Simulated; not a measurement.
Computed results, one entry a study.

**I(V) of Rh(111) + 3 layers Pt(111) / 4.0 Å vacuum / Rh(111)**

The cell holds 27 atoms: 24 Rh and 3 Pt. Cell: a = 2.689 Å, b = 2.689 Å, c = 73.423 Å, α = 90.0°, β = 90.0°, γ = 120.0°. It derives from Rh and Pt. Regions: left lead, 15 atoms (12 Rh and 3 Pt); right lead, 12 atoms (12 Rh). Vacuum lies along c.

```
method                    : plane-wave DFT, PBE, PAW files; density and current solved under bias between two reservoirs (Landauer), atoms on ideal sites; PAW set soft_1 (and 2 further levels or steps)
program                   : unnamed code
settings of one run       : cutoff 420 eV, 8×8×1 k-mesh, Fermi-Dirac occupations, smearing width 0.1 eV, lead face Rh(111), overlayer Pt(111), overlayer layers 3, gap 4 A, plane to plane, PAW set soft 1
cost                      : 2 runs, 34 min in all on 4 threads of Arm Neoverse V1, shared host (the runs of this entry)
notes                     : The program’s warnings: xc potential rough in thin density. On every other k-point the current differs by up to 2.1 % (at 1 V), a sign, though no proof, that the mesh serves. Spin-orbit coupling is left out, which matters for Pt.
conductance at 0 V        : 3.1e14 S/m²
current density at -1 V   : -2.68e14 A/m²
current density at -0.5 V : -1.41e14 A/m²
current density at 0.5 V  : 1.65e14 A/m²
current density at 1 V    : 2.99e14 A/m²
voltage drop at 1 V       : 0.922 V
```

The junction passes 3.0e14 A/m² at 1 V and has a conductance of 3.1e14 S/m² at 0 V. With 0.25 G0 per surface cell the junction lies between tunnelling and contact.

[Logs are printed without paths, hosts, clocks, repeated set-up lines and the standing remarks that a program may print on its own settings, such as how far it seeks lower states.]

[Hosts, paths, dates, database ids (printed as entryN), source tags and the programs' standing remarks are cut or masked in the printed files.]
